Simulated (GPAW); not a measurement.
# InCl3 monolayer: simulated STM images

What would a tunnelling microscope show on InCl3 monolayer?

Method: GPAW, PAW setups; layer in a repeated cell with vacuum, relaxation of atoms and in-plane cell, in the first sound run; inputs show where later runs differ, in GPAW 26.7.0.

### Step 1. Starting point

The cell holds 8 atoms: 6 Cl and 2 In. Cell: a = 6.052 Å, b = 6.052 Å, c = 16.759 Å, α = 90.0°, β = 90.0°, γ = 120.0°. Vacuum lies along c.

### Step 2. Relaxing the atoms

Forces are removed first; all later runs use this geometry.

Input file run.py:

```python
import json
import numpy as np
from ase import Atoms
from ase.filters import FrechetCellFilter
from ase.optimize import BFGS
from gpaw import GPAW, PW

slab = Atoms(
    ['Cl', 'Cl', 'Cl', 'In', 'In', 'Cl', 'Cl', 'Cl'],
    positions=[
        [3.87296, 0.00000, 7.00000],
        [-1.93648, 3.35408, 7.00000],
        [1.08927, 1.88667, 7.00000],
        [-0.00000, 3.49384, 8.37974],
        [3.02575, 1.74692, 8.37974],
        [2.17854, 0.00000, 9.75948],
        [-1.08927, 1.88667, 9.75948],
        [1.93648, 3.35408, 9.75948]],
    cell=[[6.0515, 0.0, 0.0], [-3.02575, 5.24075, 0.0], [0.0, 0.0, 16.7595]],
    pbc=[True, True, True])

slab.calc = GPAW(mode=PW(600), xc='PBE', kpts={'size': (6, 6, 1), 'gamma': True},
                 occupations={'name': 'fermi-dirac', 'width': 0.05}, nbands='160%',
                 convergence={'density': 1e-05}, maxiter=200,
                 symmetry={'tolerance': 1e-3}, txt='slab.txt')
result = {}
# The in-plane cell is free; stress needs a cell that repeats along all three vectors
path = []
opt = BFGS(FrechetCellFilter(slab, mask=[1, 1, 0, 0, 0, 1]), maxstep=0.2)
opt.attach(lambda: path.append((slab.get_potential_energy(), slab.positions.tolist(), slab.get_forces().tolist())))
result['relaxed'] = bool(opt.run(fmax=0.02, steps=45))
result['path'] = path
result['cell'] = slab.cell.tolist()
print('in-plane lattice', slab.cell.cellpar().round(4)[[0, 1, 5]])
energy = slab.get_potential_energy()
fermi = slab.calc.get_fermi_level()
v = slab.calc.get_electrostatic_potential().mean((0, 1)) - fermi
n = slab.calc.get_pseudo_density().mean((0, 1))
L = slab.cell[2, 2]
z = np.arange(len(v)) * L / len(v)
low, high = slab.positions[:, 2].min(), slab.positions[:, 2].max()
below, above = np.interp([low - 4.8, high + 4.8], z, v)
slopes = [np.interp(x, z, np.gradient(v, z)) for x in (low - 4.8, high + 4.8)]
eps = np.array([[slab.calc.get_eigenvalues(k, s) for k in range(len(slab.calc.get_ibz_k_points()))]
                for s in range(slab.calc.get_number_of_spins())]) - fermi
top, bottom = eps[eps < 0].max(), eps[eps > 0].min()
dipole = slab.get_dipole_moment()[2]
print(f'energy {energy:.4f} eV, Fermi level {fermi:.4f} eV, dipole {dipole:.5f} e A')
print(f'potential 4.8 A off the faces, from the Fermi level: lower {below:.4f} eV, upper {above:.4f} eV')
print(f'slope of the potential there: lower {slopes[0]:.5f}, upper {slopes[1]:.5f} eV/A')
print(f'nearest levels on the mesh: {top:.4f} and {bottom:.4f} eV')
print('magnetic moment', round(slab.get_magnetic_moment(), 3))
result.update(energy=energy, fermi=fermi, dipole=dipole, below=below, above=above, slopes=slopes, edges=[top, bottom],
              z=z.tolist(), v=v.tolist(), n=n.tolist(), positions=slab.positions.tolist(),
              forces=slab.get_forces(apply_constraint=False).tolist(), moments=slab.get_magnetic_moments().tolist())
json.dump(result, open('result.json', 'w'))
```

Run with:

```bash
OMP_NUM_THREADS=1 OPENBLAS_NUM_THREADS=1 python run.py
```

The program printed:

```text
Step          Energy          fmax
BFGS:    0      -23.484891        2.431013
BFGS:    1      -24.059208        1.976308
BFGS:    2      -25.012951        0.774874
BFGS:    3      -25.075125        0.518627
BFGS:    4      -25.090601        0.417233
BFGS:    5      -25.112036        0.308329
BFGS:    6      -25.159131        0.378933
BFGS:    7      -25.226216        0.394422
BFGS:    8      -25.287788        0.281258
BFGS:    9      -25.312872        0.144154
BFGS:   10      -25.316299        0.118203
BFGS:   11      -25.317837        0.111723
BFGS:   12      -25.321186        0.103287
BFGS:   13      -25.327947        0.110815
BFGS:   14      -25.336877        0.097291
BFGS:   15      -25.343219        0.042176
BFGS:   16      -25.344665        0.008750
in-plane lattice [  6.5635   6.5635 120.    ]
energy -25.3447 eV, Fermi level -3.3837 eV, dipole -0.00051 e A
potential 4.8 A off the faces, from the Fermi level: lower 6.3548 eV, upper 6.3555 eV
slope of the potential there: lower -0.00019, upper -0.00014 eV/A
nearest levels on the mesh: -1.8629 and 1.9375 eV
magnetic moment 0.0
```

Elapsed: 47 min, on 1 thread of Arm Neoverse V1, shared host; peak memory 0.91 GiB.

This step gave:

```yaml
dipole_along_the_normal: -5.05e-4 e·Å
levels_nearest_the_fermi_level_on_the_mesh: -1.863, 1.938 eV from the Fermi level
```

Electrostatic potential energy of an electron (without an applied field's), less the Fermi level, planar mean against z:

| z (Å) | electrostatic potential energy of an electron (without an applied field's), less the Fermi level, planar mean (eV) |
| --- | --- |
| 0.0 | 6.36 |
| 0.5 | 6.36 |
| 1.0 | 6.35 |
| 1.5 | 6.35 |
| 2.0 | 6.35 |
| 2.5 | 6.35 |
| 3.0 | 6.35 |
| 3.5 | 6.35 |
| 4.0 | 6.35 |
| 4.5 | 6.34 |
| 5.0 | 6.30 |
| 5.5 | 6.05 |
| 6.0 | 4.69 |
| 6.5 | -2.07 |
| 7.0 | -10.7 |
| 7.5 | -1.83 |
| 8.0 | -4.09 |
| 8.5 | -7.02 |
| 9.0 | -1.65 |
| 9.5 | -5.53 |
| 10.0 | -8.92 |
| 10.5 | 2.38 |
| 11.0 | 5.63 |
| 11.5 | 6.22 |
| 12.0 | 6.33 |
| 12.5 | 6.35 |
| 13.0 | 6.35 |
| 13.5 | 6.36 |
| 14.0 | 6.36 |
| 14.5 | 6.36 |
| 15.0 | 6.36 |
| 15.5 | 6.36 |
| 16.0 | 6.36 |
| 16.5 | 6.36 |

The pseudo valence density, planar mean oscillates, so the rows of the table below give means over windows of 1 Å about each position, cut where the curve ends. Its maxima inside the range that stand out by 2 % of the span (Å: e/Å³): 7.2: 0.407, 8.4: 0.742, 9.6: 0.407. Its minima: 7.7: 0.305, 9.1: 0.305.

Table of pseudo valence density, planar mean by z; means over each step:

z (Å), pseudo valence density, planar mean (e/Å³) and a bar:
```
        3      0.000 
        4      0.000 
        5      0.006 
        6      0.136 #########
        7      0.376 ########################
        8      0.477 ##############################
        9      0.403 #########################
       10      0.352 ######################
       11      0.071 ####
       12      0.003 
       13      0.000 
       14      0.000
```

The relaxation lowered the energy of the cell by 1.86 eV (energies extrapolated to zero smearing; the optimiser's log prints free energies). The largest force left on a free atom is 0.0071 eV/Å.

### Step 3. The slab's potential

With the geometry fixed, the planar mean of the potential gives the vacuum level on each side.

This step: GPAW, PAW setups; slab in vacuum (GPAW 26.7.0).

The cell differs from the one that the last finished run ended in (c 16.759 → 16.925 Å).

Input file run.py:

```python
import json
import numpy as np
from ase import Atoms
from ase.dft.stm import STM
from gpaw import GPAW, PW

slab = Atoms(
    ['Cl', 'Cl', 'Cl', 'In', 'In', 'Cl', 'Cl', 'Cl'],
    positions=[
        [4.18611, 0.00000, 7.00000],
        [-2.09305, 3.62527, 7.00000],
        [1.18871, 2.05890, 7.00000],
        [0.00000, 3.78946, 8.46242],
        [3.28176, 1.89473, 8.46242],
        [2.37741, -0.00000, 9.92485],
        [-1.18871, 2.05890, 9.92485],
        [2.09305, 3.62527, 9.92485]],
    cell=[[6.56352, 0.0, 0.0], [-3.28176, 5.68417, 0.0], [0.0, 0.0, 16.9248]],
    pbc=[True, True, False])

slab.calc = GPAW(mode=PW(400), xc='PBE', kpts={'size': (6, 6, 1), 'gamma': True},
                 occupations={'name': 'fermi-dirac', 'width': 0.05}, nbands='160%',
                 convergence={'density': 1e-05}, maxiter=200,
                 poissonsolver={'dipolelayer': 'xy'},
                 symmetry={'tolerance': 1e-3}, txt='slab.txt')
result = {}
energy = slab.get_potential_energy()
fermi = slab.calc.get_fermi_level()
v = slab.calc.get_electrostatic_potential().mean((0, 1)) - fermi
n = slab.calc.get_pseudo_density().mean((0, 1))
L = slab.cell[2, 2]
z = np.arange(len(v)) * L / len(v)
low, high = slab.positions[:, 2].min(), slab.positions[:, 2].max()
below, above = np.interp([low - 4.8, high + 4.8], z, v)
slopes = [np.interp(x, z, np.gradient(v, z)) for x in (low - 4.8, high + 4.8)]
eps = np.array([[slab.calc.get_eigenvalues(k, s) for k in range(len(slab.calc.get_ibz_k_points()))]
                for s in range(slab.calc.get_number_of_spins())]) - fermi
top, bottom = eps[eps < 0].max(), eps[eps > 0].min()
dipole = slab.get_dipole_moment()[2]
print(f'energy {energy:.4f} eV, Fermi level {fermi:.4f} eV, dipole {dipole:.5f} e A')
print(f'potential 4.8 A off the faces, from the Fermi level: lower {below:.4f} eV, upper {above:.4f} eV')
print(f'slope of the potential there: lower {slopes[0]:.5f}, upper {slopes[1]:.5f} eV/A')
print(f'nearest levels on the mesh: {top:.4f} and {bottom:.4f} eV')
print('magnetic moment', round(slab.get_magnetic_moment(), 3))
result.update(energy=energy, fermi=fermi, dipole=dipole, below=below, above=above, slopes=slopes, edges=[top, bottom],
              z=z.tolist(), v=v.tolist(), n=n.tolist(), positions=slab.positions.tolist(),
              forces=slab.get_forces(apply_constraint=False).tolist(), moments=slab.get_magnetic_moments().tolist())

# Images need the states of the whole zone, up to time reversal
slab.calc = slab.calc.fixed_density(symmetry={'point_group': False}, txt='states.txt', nbands='250%',
                                    convergence={'bands': 'CBM+1.8'})
stm = STM(slab)
result['stm'] = []
for bias in [-2.0, -1.0, 1.5]:
    height = high + 3.5
    current = stm.get_averaged_current(bias, height)
    x, y, h = stm.scan(bias, current)
    i, f = divmod(height / L * stm.ldos.shape[2], 1)
    I = abs((1 - f) * stm.ldos[:, :, int(i)] + f * stm.ldos[:, :, int(i) + 1])
    print(f'bias {bias} V: mean current at 3.5 A {current:.4e}, corrugation {np.ptp(h):.4f} A')
    result['stm'].append(dict(bias=bias, current=current, h=(h - high).tolist(), I=I.tolist()))
json.dump(result, open('result.json', 'w'))
```

The program printed:

```text
energy -24.8651 eV, Fermi level -3.2848 eV, dipole 0.00149 e A
potential 4.8 A off the faces, from the Fermi level: lower 6.2312 eV, upper 6.2245 eV
slope of the potential there: lower -0.00012, upper 0.00012 eV/A
nearest levels on the mesh: -1.9915 and 1.8047 eV
magnetic moment 0.0
bias -2.0 V: mean current at 3.5 A 1.0764e-07, corrugation 1.4553 A
bias -1.0 V: mean current at 3.5 A 0.0000e+00, corrugation 0.0000 A
bias 1.5 V: mean current at 3.5 A 0.0000e+00, corrugation 0.0000 A
```

The job ended after 6 min (1 thread; peak memory 0.83 GiB).

Numbers from this step:

* dipole along the normal: 0.001487 e·Å
* levels nearest the Fermi level on the mesh: -1.992, 1.805 eV from the Fermi level
* upper work function: 6.224 eV
* lower work function: 6.231 eV
* corrugation -2: 1.455 Å
* upper ionisation energy: 8.216 eV

The electrostatic potential energy of an electron (without an applied field's), less the Fermi level, planar mean by z:

z (Å), electrostatic potential energy of an electron (without an applied field's), less the Fermi level, planar mean (eV) and a bar from the least value:
```
      0.0        6.2 ##############################
      0.5        6.2 ##############################
      1.0        6.2 ##############################
      1.5        6.2 ##############################
      2.0        6.2 ##############################
      2.5        6.2 ##############################
      3.0        6.2 ##############################
      3.5        6.2 ##############################
      4.0        6.2 ##############################
      4.5        6.2 ##############################
      5.0        6.2 ##############################
      5.5        6.0 ##############################
      6.0        5.0 ############################
      6.5       -0.4 ###################
      7.0      -11.2 
      7.5       -2.8 ##############
      8.0       -3.2 ##############
      8.5       -7.5 ######
      9.0       -2.4 ###############
      9.5       -4.0 ############
     10.0      -10.5 #
     10.5        1.0 #####################
     11.0        5.3 ############################
     11.5        6.0 ##############################
     12.0        6.2 ##############################
     12.5        6.2 ##############################
     13.0        6.2 ##############################
     13.5        6.2 ##############################
     14.0        6.2 ##############################
     14.5        6.2 ##############################
     15.0        6.2 ##############################
     15.5        6.2 ##############################
     16.0        6.2 ##############################
     16.5        6.2 ##############################
```

The pseudo valence density, planar mean oscillates, so the rows of the table below give means over windows of 1 Å about each position, cut where the curve ends. Its maxima inside the range that stand out by 2 % of the span (Å: e/Å³): 6.8: 0.377, 7.4: 0.400, 8.5: 0.742, 9.5: 0.400, 10.2: 0.377. Its minima: 7.0: 0.359, 7.8: 0.302, 9.1: 0.302, 9.9: 0.359.

The pseudo valence density, planar mean by z; means over each step:

| z (Å) | pseudo valence density, planar mean (e/Å³) |
| --- | --- |
| 3 | 5.6e-6 |
| 4 | 1.5e-4 |
| 5 | 0.00426 |
| 6 | 0.113 |
| 7 | 0.369 |
| 8 | 0.450 |
| 9 | 0.428 |
| 10 | 0.362 |
| 11 | 0.0927 |
| 12 | 0.00349 |
| 13 | 1.1e-4 |
| 14 | 4.3e-6 |

Tip height over the top atom over a1 and a2. Sample bias -2 V, constant current at the mean current 3.5 Å over the top atom.

Ten even steps from '0' (2.36 Å) to '9' (3.79 Å), each cell a mean:
```
11222114678899999998764001122211
12222235788999999987652011222222
22111256788999998876542111222222
11112457788999888776554321122221
00124567788888888777766532111110
12456777888888888888777654321100
56777888888888888888887765432234
78888888888888899999988876555567
89999988888888999999998877666778
99999998888889999999998877778889
99999988888889999999998887888999
99999887778889999999998888889999
99988877677888999999888888899999
98887655567788888888888888999999
87765433456677888888888888899888
65432110134567778888888888888877
32221100002456778888888877777664
11222110002567788998888776655422
22222211114678899999888765322222
22222221235788999999887652111222
11122221257889999999876520012222
11222211467899999998875300112211
```
Columns: a1 from 0 to 0.969; rows upwards: a2 from 0 to 0.969.

Local density of states summed over the bias window over a1 and a2. Sample bias -2 V, constant height 3.5 Å over the top atom.

Ten even steps from '_' (0.02 × 1e-7 arbitrary) to '@' (3.03 × 1e-7 arbitrary), each cell a mean:
```
______________....--==**##@@@@@@%%##++==::..____________________
______________..::--++**##%%@@%%##**==--....____________________
____________....--==++**######**++==--::....____________________
__________....::--==++******++++==--::::......__________________
________....::::--==++++++======----::::::......________________
____......::------==============----====----::......____________
....::::----========--========++++++++++++==--::::....________..
----====++++================++********##**++==--::::..........::
++++********++++==========++**##%%%%%%%%##**++==--::::::::::--==
####%%%%##**++++========++**##%%@@@@@@@@##**++==--::------==++**
%%@@@@%%##**++==----====++**##%%@@@@@@%%##**++==------==++**##%%
@@@@%%##**++==--------==++**##%%%%%%%%##**++==========++##%%%%@@
@@%%**++++--::::::::----==++****####**++++==========++**##%%@@@@
**++==--::::........::----==++++++++++======--====++++**########
==--::......______....::::----====================++++++**++++++
::....______________......::::----==========================--::
______________________....::::----==++========--------::::::....
______________________....::--==++++++++++====--::::......______
______________________..::--++++**####**++==--::....____________
____________________..::--++**##%%%%##**++==::....______________
__________________..::--++**%%@@@@%%##**++--::..________________
________________..::--++**%%@@@@@@%%##++==::..__________________
```
Columns: a1 from 0 to 0.969; rows upwards: a2 from 0 to 0.969.

The layer is gapped, so the Fermi level lies somewhere inside the gap, set by smearing and numerics, and these work functions are no property of the material; the band edges below the vacuum level are. The potential is flat to 1.2e-4 eV/Å where it is read, so the vacuum is wide enough. At -1 and 1.5 V the search found no usable constant-current contour near the set height, since the window lies inside the gap and carries no current, so the printed corrugation is no image; it is left out.

### Step 4. A changed run

One more run, with changed settings.

Changes to run.py since step 3:

```diff
@@ -3,3 +3,2 @@
 from ase import Atoms
-from ase.dft.stm import STM
 from gpaw import GPAW, PW
@@ -22,3 +21,3 @@
                  occupations={'name': 'fermi-dirac', 'width': 0.05}, nbands='160%',
-                 convergence={'density': 1e-05}, maxiter=200,
+                 convergence={'density': 1e-05}, maxiter=6,
                  poissonsolver={'dipolelayer': 'xy'},
@@ -47,16 +46,2 @@
               forces=slab.get_forces(apply_constraint=False).tolist(), moments=slab.get_magnetic_moments().tolist())
-
-# Images need the states of the whole zone, up to time reversal
-slab.calc = slab.calc.fixed_density(symmetry={'point_group': False}, txt='states.txt', nbands='250%',
-                                    convergence={'bands': 'CBM+1.8'})
-stm = STM(slab)
-result['stm'] = []
-for bias in [-2.0, -1.0, 1.5]:
-    height = high + 3.5
-    current = stm.get_averaged_current(bias, height)
-    x, y, h = stm.scan(bias, current)
-    i, f = divmod(height / L * stm.ldos.shape[2], 1)
-    I = abs((1 - f) * stm.ldos[:, :, int(i)] + f * stm.ldos[:, :, int(i) + 1])
-    print(f'bias {bias} V: mean current at 3.5 A {current:.4e}, corrugation {np.ptp(h):.4f} A')
-    result['stm'].append(dict(bias=bias, current=current, h=(h - high).tolist(), I=I.tolist()))
 json.dump(result, open('result.json', 'w'))
```

The program printed:

```text
gpaw.KohnShamConvergenceError
```

Wall time 51 s (1 thread); peak memory 0.36 GiB.

No converged result was reached; the numbers in the log don't describe the system.

The fault put into the input: too few SCF iterations (maxiter = 6).

### Step 5. What came out

| Quantity | Value |
| --- | --- |
| work function, upper and lower face (Fermi level placed in the gap by the smearing) | 6.224 and 6.231 eV |
| ionisation energy from the upper face (highest filled level on the mesh) | 8.22 eV |
| electron affinity from the upper face (lowest empty Kohn-Sham level on the mesh) | 4.42 eV |
| dipole along the normal | 0.00149 e Å |
| corrugation at -2 V | 1.46 Å |

**Reading.** At -2 V the tip height varies by 1.5 Å over the cell. Negative sample bias images filled states, positive bias empty ones. The levels nearest the Fermi level on the mesh lie 3.80 eV apart, so the slab is gapped there: the smearing puts the Fermi level inside the gap, and from either face the ionisation energy is the work function plus 2.0 eV. Both are Kohn-Sham levels on the mesh, and semilocal gaps are too small, so the affinity tends to come out too large and the ionisation energy too small. The images are of Tersoff-Hamann type: an s-wave tip, no tip-sample forces, heights closer than in a microscope. The starting lattice was a guess from atomic radii; the relaxation moved it by 8 %. Biases count from a Fermi level whose place in the gap is arbitrary, so only their reach past the band edges has a meaning. The small printed dipole stands for a step of -7.2 meV from the lower to the upper face, and the probes find -6.7 meV; values this small are near the numerical noise of both. The layer's cell and atoms come from the relaxation; spin-orbit coupling and temperature are left out.

[Logs are printed without paths, hosts, clocks, repeated set-up lines and the standing remarks that a program may print on its own settings, such as how far it seeks lower states.]

[Hosts, paths, dates, database ids (printed as entryN), source tags and the programs' standing remarks are cut or masked in the printed files.]
